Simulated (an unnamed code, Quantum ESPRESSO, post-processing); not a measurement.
# Gate doping of Y2COS MXene, 1 layer, part 7 of 8

How rigid are the bands of Y2COS MXene, 1 layer under field-effect doping?

Quantum ESPRESSO 7.5; plane-wave DFT, PBE, GBRV ultrasoft pseudopotentials; geometry by the unnamed code with PAW datasets.

So far. Step 19 (Bands along a path: charge -0.1047 e against a gate): By band count these two levels touch or overlap: there is no gap, and they are no band edges.

## (20) Induced charge

The planar mean oscillates, so the rows of the table below give means over windows of 1 Å about each position, cut where the curve ends. Its maxima inside the range that stand out by 2 % of the span (Å: e/Å³): 10.2: 0.00614, 13.7: 4.8e-4, 14.9: 3.2e-4. Its minima: 12.6: -7.5e-4, 14.2: -6.5e-4.

Planar mean against z; means over each step:

```
z (Å)  planar mean (e/Å³)
    6             -2.1e-7
    7             -2.4e-6
    8              1.2e-4
    9             0.00130
   10             0.00500
   11             0.00252
   12              2.2e-4
   13             -2.5e-4
   14             -2.5e-5
   15              2.6e-4
   16              3.5e-5
   17             -1.8e-5
   18              3.6e-6
   19              1.1e-6
   20              2.1e-7
```

Table of running integral, electrons below z by z:

```
z (Å)  running integral, electrons below z (e/Å²)
    6                                     -6.1e-8
    7                                     -1.1e-6
    8                                      1.7e-5
    9                                      5.4e-4
   10                                     0.00379
   11                                     0.00829
   12                                     0.00939
   13                                     0.00884
   14                                     0.00904
   15                                     0.00902
   16                                     0.00917
   17                                     0.00915
   18                                     0.00915
   19                                     0.00915
   20                                     0.00915
   21                                     0.00915
   22                                     0.00915
   23                                     0.00915
   24                                     0.00915
   25                                     0.00915
   26                                     0.00915
   27                                     0.00915
```

## (21) Projected density of states

Projections on atomic orbitals tell which layers and orbitals hold the states near the zero of energy.

The input, pdos.in:

```
&projwfc
  prefix = 'g3'
  outdir = './out'
  filpdos = 'pdos'
  Emin = -3.986
  Emax = 2.014
  DeltaE = 0.04
  ngauss = 0
  degauss = 0.005
/
```

Command:

```
$ OMP_NUM_THREADS=1 mpirun -n 4 projwfc.x -in pdos.in > pdos.out
```

The log of the run:

```text
[banner, memory and clock lines left out]
Program PROJWFC v.7.5 starts

          URL

     ./out/g3.save/

     IMPORTANT: XC functional enforced from input :
     Exchange-correlation= PBE
                           (   1   4   3   4   0   0   0)
     Any further DFT definition will be discarded
     Please, verify this is what you really want

     Adding charged plate to compensate the charge of the system - add_gatefield
     see PRB 89, 245406 (2014), works only for 2D systems perpendicular to z
                                i.e. 3rd lattice vector is (0,0,c)

        prefactor of the potential in [Ha a.u.]:    -0.016101
               position of the gate within cell:     0.20791
         ion-gate + gate-gate contribution to the total energy:   -13.225084
                         gate-gate contribution:     0.014812

        Adding potential to prevent charge spilling into region of the gate
        Potential is linearly increased and decreased within the first/last eopreg of block_size
        block_size =  0.14338 in units of unit cell length
        block_height =  2.00000 in Ry

     negative rho (up, down):  6.064E-04 0.000E+00

     Adding external electric field

     Computed dipole along edir(3) :
        Dipole               -0.6744 Ry au,         -1.7142 Debye
        Dipole field         -0.0039 Ry au,

        Potential amp.        0.4107 Ry
        Total length         52.1909 bohr

     Gaussian broadening (read from input): ngauss,degauss=   0    0.005000

     Calling projwave ....
     one sub-group per band group will be used

     linear algebra parallelized on   4 procs

  Problem Sizes
  natomwfc =           38
  nx       =           19
  nbnd     =           25
  nkstot   =           19
  npwx     =         2345
  nkb      =           75

     Atomic states used for projection
     (read from pseudopotential files):

     state #   1: atom   1 (S  ), wfc  1 (l=0 m= 1)
     state #   2: atom   1 (S  ), wfc  2 (l=1 m= 1)
     state #   3: atom   1 (S  ), wfc  2 (l=1 m= 2)
     state #   4: atom   1 (S  ), wfc  2 (l=1 m= 3)
     state #   5: atom   2 (Y  ), wfc  1 (l=0 m= 1)
     state #   6: atom   2 (Y  ), wfc  2 (l=1 m= 1)
     state #   7: atom   2 (Y  ), wfc  2 (l=1 m= 2)
     state #   8: atom   2 (Y  ), wfc  2 (l=1 m= 3)
     state #   9: atom   2 (Y  ), wfc  3 (l=2 m= 1)
     state #  10: atom   2 (Y  ), wfc  3 (l=2 m= 2)
     state #  11: atom   2 (Y  ), wfc  3 (l=2 m= 3)
     state #  12: atom   2 (Y  ), wfc  3 (l=2 m= 4)
     state #  13: atom   2 (Y  ), wfc  3 (l=2 m= 5)
     state #  14: atom   2 (Y  ), wfc  4 (l=0 m= 1)
     state #  15: atom   2 (Y  ), wfc  5 (l=1 m= 1)
     state #  16: atom   2 (Y  ), wfc  5 (l=1 m= 2)
     state #  17: atom   2 (Y  ), wfc  5 (l=1 m= 3)
     state #  18: atom   3 (C  ), wfc  1 (l=0 m= 1)
     state #  19: atom   3 (C  ), wfc  2 (l=1 m= 1)
     state #  20: atom   3 (C  ), wfc  2 (l=1 m= 2)
     state #  21: atom   3 (C  ), wfc  2 (l=1 m= 3)
     state #  22: atom   4 (Y  ), wfc  1 (l=0 m= 1)
     state #  23: atom   4 (Y  ), wfc  2 (l=1 m= 1)
     state #  24: atom   4 (Y  ), wfc  2 (l=1 m= 2)
     state #  25: atom   4 (Y  ), wfc  2 (l=1 m= 3)
     state #  26: atom   4 (Y  ), wfc  3 (l=2 m= 1)
     state #  27: atom   4 (Y  ), wfc  3 (l=2 m= 2)
     state #  28: atom   4 (Y  ), wfc  3 (l=2 m= 3)
     state #  29: atom   4 (Y  ), wfc  3 (l=2 m= 4)
     state #  30: atom   4 (Y  ), wfc  3 (l=2 m= 5)
     state #  31: atom   4 (Y  ), wfc  4 (l=0 m= 1)
     state #  32: atom   4 (Y  ), wfc  5 (l=1 m= 1)
     state #  33: atom   4 (Y  ), wfc  5 (l=1 m= 2)
     state #  34: atom   4 (Y  ), wfc  5 (l=1 m= 3)
     state #  35: atom   5 (O  ), wfc  1 (l=0 m= 1)
     state #  36: atom   5 (O  ), wfc  2 (l=1 m= 1)
     state #  37: atom   5 (O  ), wfc  2 (l=1 m= 2)
     state #  38: atom   5 (O  ), wfc  2 (l=1 m= 3)

[... projections of each state ...]
Lowdin Charges:

     Atom #   1: total charge =   5.9145, s =  1.5564,
     Atom #   1: total charge =   5.9145, p =  4.3582, pz=  1.5003, px=  1.4289, py=  1.4289,
     Atom #   1: total charge =   5.9145, d =  0.0000, dz2=  0.0000, dxz=  0.0000, dyz=  0.0000, dx2-y2=  0.0000, dxy=  0.0000,
     Atom #   2: total charge =  11.0533, s =  2.2250,
     Atom #   2: total charge =  11.0533, p =  6.8363, pz=  2.2907, px=  2.2728, py=  2.2728,
     Atom #   2: total charge =  11.0533, d =  1.9920, dz2=  0.2999, dxz=  0.4577, dyz=  0.4577, dx2-y2=  0.3883, dxy=  0.3883,
     Atom #   3: total charge =   4.2278, s =  1.2805,
     Atom #   3: total charge =   4.2278, p =  2.9474, pz=  1.0720, px=  0.9377, py=  0.9377,
     Atom #   3: total charge =   4.2278, d =  0.0000, dz2=  0.0000, dxz=  0.0000, dyz=  0.0000, dx2-y2=  0.0000, dxy=  0.0000,
     Atom #   4: total charge =  10.3783, s =  2.1576,
     Atom #   4: total charge =  10.3783, p =  6.6071, pz=  2.1725, px=  2.2173, py=  2.2173,
     Atom #   4: total charge =  10.3783, d =  1.6136, dz2=  0.2623, dxz=  0.3218, dyz=  0.3218, dx2-y2=  0.3538, dxy=  0.3538,
     Atom #   5: total charge =   6.4669, s =  1.6231,
     Atom #   5: total charge =   6.4669, p =  4.8438, pz=  1.6402, px=  1.6018, py=  1.6018,
     Atom #   5: total charge =   6.4669, d =  0.0000, dz2=  0.0000, dxz=  0.0000, dyz=  0.0000, dx2-y2=  0.0000, dxy=  0.0000,
     Spilling Parameter:   0.0017
```

Read from the output:

```
spilling of the projection : 0.0017
```

The density of states has structure finer than the step of the table below, so its rows give means over 0.25 eV, whole bins alone (the curve runs from -3.00 to 3.04 eV). Peaks (eV: height): -2.640: 8.14, -2.440: 8.82, -2.200: 11.4, -1.680: 6.18, -0.880: 8.73, -0.280: 6.13, 0.000: 5.65.

Gaussian width 0.005 Ry. Table of density of states by energy, zero at the Fermi level; means over each step:

```
energy (eV)  density of states (states/eV a cell)
      -2.75                                  5.48
      -2.50                                  7.37
      -2.25                                  8.45
      -2.00                                  2.85
      -1.75                                  4.59
      -1.50                                  2.93
      -1.25                                  3.35
      -1.00                                  5.93
      -0.75                                  4.91
      -0.50                                  2.64
      -0.25                                  4.70
       0.00                                  4.51
       0.25                                  3.78
       0.50                                  1.12
       0.75                                 0.402
       1.00                                0.0687
       1.25                                     0
       1.50                                     0
       1.75                                     0
       2.00                                     0
       2.25                                     0
       2.50                                 0.119
       2.75                                 0.957
```

Projected DOS an atom over height of the atomic layer and energy from the Fermi level. Columns are the atomic layers from the bottom up.

Ten even steps from '0' (0.00 states/eV) to '9' (4.34 states/eV), each cell a mean:
```
02000
00000
00000
00000
00000
00000
00000
00000
00000
10100
20500
21500
11300
21300
63400
31100
31000
52100
31004
31029
21027
10014
```
Columns: height of the atomic layer (Å) from 11.2 to 16.6 (not evenly spaced); rows upwards: energy from the Fermi level (eV) from -3.00 to 3.04.

The atomic orbitals miss 0.2 % of the occupied states; for empty states the projections can miss much more.

On so few k points the sharp peaks and dips of the DOS are largely sampling.

(Part 7 of 8 ends here.)

[Logs are printed without paths, hosts, clocks, repeated set-up lines and the standing remarks that a program may print on its own settings, such as how far it seeks lower states.]

[Hosts, paths, dates, database ids (printed as entryN), source tags and the programs' standing remarks are cut or masked in the printed files.]

[Maps of the electrostatic potential energy from the unnamed code leave out the sawtooth potential of an applied field or a dipole correction, so their vacuum need not be flat; planar profiles and work functions include it.]
